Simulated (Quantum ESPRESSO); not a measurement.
# Band extrema and thermoelectric coefficients of AlGaP2 ([001] superlattice of 3 + 3 monolayers, cell built by hand), part 3 of 7

How do electrons and holes move in AlGaP2 ([001] superlattice of 3 + 3 monolayers, cell built by hand)? Find the band edges, their curvature and the transport coefficients against doping.

Quantum ESPRESSO 7.5; DFT PBEsol, scalar-relativistic, plane waves, GBRV ultrasoft pseudopotentials.

So far, gap on the ground-state mesh (eV): step 2 (a first look on a coarse mesh) 1.37; step 3 (relaxing the structure) 1.36. The relaxed cell has a = 3.856, c = 16.326 Å (conventional setting).

The structure was built from a prototype and need not be the compound's stable phase.

**4. Ground state**

The self-consistent density of the unstrained cell, on which its band runs build.

scf.in reads:

```
&control
   calculation = 'scf'
   prefix = 'x'
   outdir = './tmp'
   pseudo_dir = './pseudo'
   tprnfor = .true.
   tstress = .true.
/
&system
   ibrav = 0
   nat = 12
   ntyp = 3
   ecutwfc = 45.0
   ecutrho = 270.0
   occupations = 'fixed'
   nbnd = 50
/
&electrons
   conv_thr = 1.0d-12
   mixing_beta = 0.7
   electron_maxstep = 100
/
ATOMIC_SPECIES
 Ga     69.7230  Ga.upf
 P      30.9738  P.upf
 Al     26.9815  Al.upf
CELL_PARAMETERS angstrom
     3.855824950    0.000000000    0.000000000
     0.000000000    3.855824950    0.000000000
     0.000000000    0.000000000   16.325855452
ATOMIC_POSITIONS crystal
 Ga     0.000000000   0.000000000   0.834175429
 P      0.000000000   0.500000000   0.917119686
 Ga     0.500000000   0.500000000   0.000000000
 P      0.500000000   0.000000000   0.082880314
 Ga     0.000000000   0.000000000   0.165824571
 P      0.000000000   0.500000000   0.249080110
 Al     0.500000000   0.500000000   0.332520472
 P      0.500000000   0.000000000   0.416225916
 Al     0.000000000   0.000000000   0.500000000
 P      0.000000000   0.500000000   0.583774084
 Al     0.500000000   0.500000000   0.667479528
 P      0.500000000   0.000000000   0.750919890
K_POINTS automatic
 6 6 2 0 0 0
```

On the command line:

```sh
> OMP_NUM_THREADS=1 mpirun -n 4 pw.x -nk 4 -in scf.in > scf.out
```

The log of the run:

```text
[banner, memory and clock lines left out]
Program PWSCF v.7.5

     Message from routine setup:
     using ibrav=0 with symmetry is DISCOURAGED, use correct ibrav instead

     G-vector sticks info

     bravais-lattice index     =            0
     lattice parameter (alat)  =       7.2865  a.u.
     unit-cell volume          =    1637.9746 (a.u.)^3
     number of atoms/cell      =           12
     number of atomic types    =            3
     number of electrons       =        96.00
     number of Kohn-Sham states=           50
     kinetic-energy cutoff     =      45.0000  Ry
     charge density cutoff     =     270.0000  Ry
     scf convergence threshold =      1.0E-12
     mixing beta               =       0.7000
     number of iterations used =            8  plain     mixing
     Exchange-correlation= SLA  PW   PSX  PSC
                           (   1   4  10   8   0   0   0)

     celldm(1)=   7.286453  celldm(2)=   0.000000  celldm(3)=   0.000000
     celldm(4)=   0.000000  celldm(5)=   0.000000  celldm(6)=   0.000000

     crystal axes: (cart. coord. in units of alat)
               a(1) = (   1.000000   0.000000   0.000000 )
               a(2) = (   0.000000   1.000000   0.000000 )
               a(3) = (   0.000000   0.000000   4.234076 )

     reciprocal axes: (cart. coord. in units 2 pi/alat)
               b(1) = (  1.000000  0.000000  0.000000 )
               b(2) = (  0.000000  1.000000  0.000000 )
               b(3) = (  0.000000  0.000000  0.236179 )

     PseudoPot. # 1 for Ga read from file:
     ./pseudo/Ga.upf
     Pseudo is Ultrasoft + core correction, Zval = 19.0
     Using radial grid of  871 points,  6 beta functions with:
                l(1) =   0
                l(2) =   0
                l(3) =   1
                l(4) =   1
                l(5) =   2
                l(6) =   2
     Q(r) pseudized with  8 coefficients,  rinner =    1.250   1.250   1.250
                                                       1.250   1.250

     PseudoPot. # 2 for P  read from file:
     ./pseudo/P.upf
     Pseudo is Ultrasoft + core correction, Zval =  5.0
     Using radial grid of  903 points,  6 beta functions with:
                l(1) =   0
                l(2) =   0
                l(3) =   1
                l(4) =   1
                l(5) =   2
                l(6) =   2
     Q(r) pseudized with  8 coefficients,  rinner =    1.300   1.300   1.300
                                                       1.300   1.300

     PseudoPot. # 3 for Al read from file:
     ./pseudo/Al.upf
     Pseudo is Ultrasoft + core correction, Zval =  3.0
     Using radial grid of  893 points,  3 beta functions with:
                l(1) =   0
                l(2) =   1
                l(3) =   2
     Q(r) pseudized with  8 coefficients,  rinner =    0.900   0.900   0.900
                                                       0.900   0.900

     atomic species   valence    mass     pseudopotential
     Ga               19.00    69.72300     Ga( 1.00)
     P                 5.00    30.97380     P ( 1.00)
     Al                3.00    26.98150     Al( 1.00)

      8 Sym. Ops. (no inversion) found

   Cartesian axes

     site n.     atom                  positions (alat units)
         1        Ga     tau(   1) = (   0.0000000   0.0000000   3.5319621  )
         2        P      tau(   2) = (   0.0000000   0.5000000   3.8831543  )
         3        Ga     tau(   3) = (   0.5000000   0.5000000   0.0000000  )
         4        P      tau(   4) = (   0.5000000   0.0000000   0.3509215  )
         5        Ga     tau(   5) = (   0.0000000   0.0000000   0.7021138  )
         6        P      tau(   6) = (   0.0000000   0.5000000   1.0546241  )
         7        Al     tau(   7) = (   0.5000000   0.5000000   1.4079169  )
         8        P      tau(   8) = (   0.5000000   0.0000000   1.7623321  )
         9        Al     tau(   9) = (   0.0000000   0.0000000   2.1170379  )
        10        P      tau(  10) = (   0.0000000   0.5000000   2.4717438  )
        11        Al     tau(  11) = (   0.5000000   0.5000000   2.8261590  )
        12        P      tau(  12) = (   0.5000000   0.0000000   3.1794518  )

     number of k points=    20
                       cart. coord. in units 2pi/alat
        k(    1) = (   0.0000000   0.0000000   0.0000000), wk =   0.0277778
        k(    2) = (   0.0000000   0.0000000  -0.1180895), wk =   0.0277778
        k(    3) = (   0.0000000   0.1666667   0.0000000), wk =   0.1111111
        k(    4) = (   0.0000000   0.1666667  -0.1180895), wk =   0.1111111
        k(    5) = (   0.0000000   0.3333333   0.0000000), wk =   0.1111111
        k(    6) = (   0.0000000   0.3333333  -0.1180895), wk =   0.1111111
        k(    7) = (   0.0000000  -0.5000000   0.0000000), wk =   0.0555556
        k(    8) = (   0.0000000  -0.5000000  -0.1180895), wk =   0.0555556
        k(    9) = (   0.1666667   0.1666667   0.0000000), wk =   0.1111111
        k(   10) = (   0.1666667   0.1666667  -0.1180895), wk =   0.1111111
        k(   11) = (   0.1666667   0.3333333   0.0000000), wk =   0.2222222
        k(   12) = (   0.1666667   0.3333333  -0.1180895), wk =   0.2222222
        k(   13) = (   0.1666667  -0.5000000   0.0000000), wk =   0.1111111
        k(   14) = (   0.1666667  -0.5000000  -0.1180895), wk =   0.1111111
        k(   15) = (   0.3333333   0.3333333   0.0000000), wk =   0.1111111
        k(   16) = (   0.3333333   0.3333333  -0.1180895), wk =   0.1111111
        k(   17) = (   0.3333333  -0.5000000   0.0000000), wk =   0.1111111
        k(   18) = (   0.3333333  -0.5000000  -0.1180895), wk =   0.1111111
        k(   19) = (  -0.5000000  -0.5000000   0.0000000), wk =   0.0277778
        k(   20) = (  -0.5000000  -0.5000000  -0.1180895), wk =   0.0277778

     Dense  grid:   122585 G-vectors     FFT dimensions: (  40,  40, 162)

     Smooth grid:    66779 G-vectors     FFT dimensions: (  32,  32, 135)

     Initial potential from superposition of free atoms

     starting charge      92.9920, renormalised to      96.0000
     Starting wfcs are   72 randomized atomic wfcs

     per-process dynamical memory:   136.1 Mb

     Self-consistent Calculation

     iteration #  1     ecut=    45.00 Ry     beta= 0.70
     Davidson diagonalization with overlap
     ethr =  1.00E-02,  avg # of iterations =  4.8

     total energy              =   -1214.11966621 Ry
     estimated scf accuracy    <     169.24462470 Ry

     iteration #  2     ecut=    45.00 Ry     beta= 0.70
     Davidson diagonalization with overlap
     ethr =  1.00E-02,  avg # of iterations = 34.0

     total energy              =   -1120.94571524 Ry
[...]
total energy              =   -1358.27290646 Ry
[...]
iteration # 21     ecut=    45.00 Ry     beta= 0.70
     Davidson diagonalization with overlap
     ethr =  1.81E-09,  avg # of iterations =  2.0

     total energy              =   -1358.27290658 Ry
     estimated scf accuracy    <       0.00000021 Ry

     iteration # 22     ecut=    45.00 Ry     beta= 0.70
     Davidson diagonalization with overlap
     ethr =  2.14E-10,  avg # of iterations =  4.8

     total energy              =   -1358.27290665 Ry
     estimated scf accuracy    <       0.00000004 Ry

     iteration # 23     ecut=    45.00 Ry     beta= 0.70
     Davidson diagonalization with overlap
     ethr =  4.59E-11,  avg # of iterations =  3.9

     total energy              =   -1358.27290667 Ry
     estimated scf accuracy    <       0.00000001 Ry

     iteration # 24     ecut=    45.00 Ry     beta= 0.70
     Davidson diagonalization with overlap
     ethr =  1.13E-11,  avg # of iterations =  3.6

     total energy              =   -1358.27290667 Ry
     estimated scf accuracy    <          2.4E-09 Ry

     iteration # 25     ecut=    45.00 Ry     beta= 0.70
     Davidson diagonalization with overlap
     ethr =  2.55E-12,  avg # of iterations =  4.0

     total energy              =   -1358.27290667 Ry
     estimated scf accuracy    <          1.3E-11 Ry

     iteration # 26     ecut=    45.00 Ry     beta= 0.70
     Davidson diagonalization with overlap
     ethr =  1.00E-13,  avg # of iterations =  8.3

     total energy              =   -1358.27290667 Ry
     estimated scf accuracy    <          7.9E-11 Ry

     iteration # 27     ecut=    45.00 Ry     beta= 0.70
     Davidson diagonalization with overlap
     ethr =  1.00E-13,  avg # of iterations =  2.0

     total energy              =   -1358.27290667 Ry
     estimated scf accuracy    <          1.0E-11 Ry

     iteration # 28     ecut=    45.00 Ry     beta= 0.70
     Davidson diagonalization with overlap
     ethr =  1.00E-13,  avg # of iterations =  2.0

     End of self-consistent calculation

          k = 0.0000 0.0000 0.0000 (  8297 PWs)   bands (ev):

   -87.3080 -87.3080 -87.3069 -87.3069 -87.3042 -87.3042 -87.2881 -87.2856
   -87.2856  -8.0473  -8.0148  -7.9594  -7.9330  -7.9330  -7.9168  -7.9168
    -7.8814  -7.8814  -7.8732  -7.8651  -7.8396  -7.8372  -7.8341  -7.8126
    -5.8257  -5.3039  -5.1863  -4.0741  -4.0490  -3.0132   0.1762   1.7664
     1.8551   3.8795   3.8795   4.3151   4.3151   4.3185   4.3185   4.3401
     4.3466   5.4058   5.4058   5.4427   5.4427   6.3489   6.3598   6.3598
     7.7392   8.1141

          k = 0.0000 0.0000-0.1181 (  8362 PWs)   bands (ev):

   -87.3082 -87.3081 -87.3071 -87.3071 -87.3043 -87.3043 -87.2882 -87.2858
   -87.2858  -8.0473  -8.0148  -7.9594  -7.9330  -7.9330  -7.9168  -7.9168
    -7.8814  -7.8814  -7.8732  -7.8651  -7.8396  -7.8372  -7.8341  -7.8126
    -5.8027  -5.4769  -4.7911  -4.6669  -3.4500  -3.2878   0.4268   1.0012
     2.9193   3.1697   3.9427   3.9427   4.0495   4.0495   4.7676   4.7676
     4.8530   4.8530   5.4064   5.8199   5.9085   5.9085   6.1903   6.1903
     7.7238   8.0582

          k = 0.0000 0.1667 0.0000 (  8351 PWs)   bands (ev):

   -87.3081 -87.3080 -87.3071 -87.3070 -87.3044 -87.3043 -87.2881 -87.2858
   -87.2857  -8.0405  -8.0113  -7.9597  -7.9457  -7.9299  -7.9210  -7.9171
    -7.8912  -7.8854  -7.8661  -7.8600  -7.8397  -7.8366  -7.8357  -7.8157
    -5.5927  -5.0937  -4.9866  -3.9344  -3.9132  -2.9971   0.2484   1.4002
[...]
8.1980   8.7726

          k = 0.0000 0.1667-0.1181 (  8326 PWs)   bands (ev):

[...]
8.2689   8.4621

          k = 0.0000 0.3333 0.0000 (  8370 PWs)   bands (ev):

[...]
8.6073   8.6557

          k = 0.0000 0.3333-0.1181 (  8360 PWs)   bands (ev):

[...]
8.7788   9.0303

          k = 0.0000-0.5000 0.0000 (  8356 PWs)   bands (ev):

[...]
8.6724   8.9747

          k = 0.0000-0.5000-0.1181 (  8384 PWs)   bands (ev):

[...]
8.2827   8.5883

          k = 0.1667 0.1667 0.0000 (  8323 PWs)   bands (ev):

[...]
9.3551   9.4864

          k = 0.1667 0.1667-0.1181 (  8338 PWs)   bands (ev):

[...]
9.4899   9.6858

          k = 0.1667 0.3333 0.0000 (  8351 PWs)   bands (ev):

[...]
9.2498   9.5114

          k = 0.1667 0.3333-0.1181 (  8378 PWs)   bands (ev):

[...]
9.2264   9.3576

          k = 0.1667-0.5000 0.0000 (  8384 PWs)   bands (ev):

[...]
9.0554   9.2767

          k = 0.1667-0.5000-0.1181 (  8380 PWs)   bands (ev):

[...]
9.2881   9.4143

          k = 0.3333 0.3333 0.0000 (  8329 PWs)   bands (ev):

[...]
8.2142   8.8289

          k = 0.3333 0.3333-0.1181 (  8316 PWs)   bands (ev):

[...]
8.7244   8.7418

          k = 0.3333-0.5000 0.0000 (  8352 PWs)   bands (ev):

[...]
8.3858   8.4202

          k = 0.3333-0.5000-0.1181 (  8348 PWs)   bands (ev):

[...]
8.2042   8.3100

          k =-0.5000-0.5000 0.0000 (  8328 PWs)   bands (ev):

[...]
-0.1164   0.8413   0.9184   1.0239   3.0642   3.1235   3.1413   3.1832
     3.2550   3.2550   3.3431   3.3431   3.8950   3.9044   3.9044   3.9174
     7.7703   7.7703

          k =-0.5000-0.5000-0.1181 (  8312 PWs)   bands (ev):

   -87.3080 -87.3080 -87.3069 -87.3069 -87.3042 -87.3042 -87.2881 -87.2856
   -87.2856  -8.0534  -8.0534  -7.9793  -7.9793  -7.8847  -7.8847  -7.8841
    -7.8817  -7.8737  -7.8730  -7.8615  -7.8574  -7.8393  -7.8253  -7.8142
    -3.0658  -3.0658  -2.9875  -2.9875  -2.9068  -2.9068  -0.2239  -0.1733
    -0.1227   0.8260   0.9241   1.0446   2.8548   2.9269   3.1354   3.1354
     3.5780   3.6190   3.6292   3.6508   3.6508   3.6784   3.7010   3.7010
     8.1504   8.1504

     highest occupied, lowest unoccupied level (ev):     6.3598    7.7238

!    total energy              =   -1358.27290667 Ry
     estimated scf accuracy    <          9.3E-13 Ry

     The total energy is the sum of the following terms:
     one-electron contribution =   -1971.54136269 Ry
     hartree contribution      =    1019.32800367 Ry
     xc contribution           =    -192.15548780 Ry
     ewald contribution        =    -213.90405985 Ry

     convergence has been achieved in  28 iterations

     Forces acting on atoms (cartesian axes, Ry/au):

     atom    1 type  1   force =     0.00000000    0.00000000    0.00000224
     atom    2 type  2   force =     0.00000000    0.00000000   -0.00000947
     atom    3 type  1   force =     0.00000000    0.00000000    0.00000000
     atom    4 type  2   force =     0.00000000    0.00000000    0.00000947
     atom    5 type  1   force =     0.00000000    0.00000000   -0.00000224
     atom    6 type  2   force =     0.00000000    0.00000000   -0.00001726
     atom    7 type  3   force =     0.00000000    0.00000000    0.00000738
     atom    8 type  2   force =     0.00000000    0.00000000    0.00001704
     atom    9 type  3   force =     0.00000000    0.00000000    0.00000000
     atom   10 type  2   force =     0.00000000    0.00000000   -0.00001704
     atom   11 type  3   force =     0.00000000    0.00000000   -0.00000738
     atom   12 type  2   force =     0.00000000    0.00000000    0.00001726

     Total force =     0.000038     Total SCF correction =     0.000005
     SCF correction compared to forces is large: reduce conv_thr to get better values

     Computing stress (Cartesian axis) and pressure

          total   stress  (Ry/bohr**3)                   (kbar)     P=       -0.03
  -0.00000014  -0.00000000   0.00000000           -0.02       -0.00        0.00
  -0.00000000  -0.00000014   0.00000000           -0.00       -0.02        0.00
   0.00000000   0.00000000  -0.00000029            0.00        0.00       -0.04

     XML data file, charge density, pseudopotentials, collected wavefunctions
```

It took 5.6 min on 4 MPI ranks of Arm Neoverse N1, shared host; peak memory 0.28 GiB; 22 min of CPU time.

At this level the gap is 1.36 eV on the k-mesh of the self-consistent run, which can miss the band edges.

(Continued in part 4 of 7.)

[Launcher and loader lines and one remark on files are left out of these logs.]

[Logs are printed without paths, hosts, clocks, repeated set-up lines and the standing remarks that a program may print on its own settings, such as how far it seeks lower states.]

[Hosts, paths, dates, database ids (printed as entryN), source tags and the programs' standing remarks are cut or masked in the printed files.]
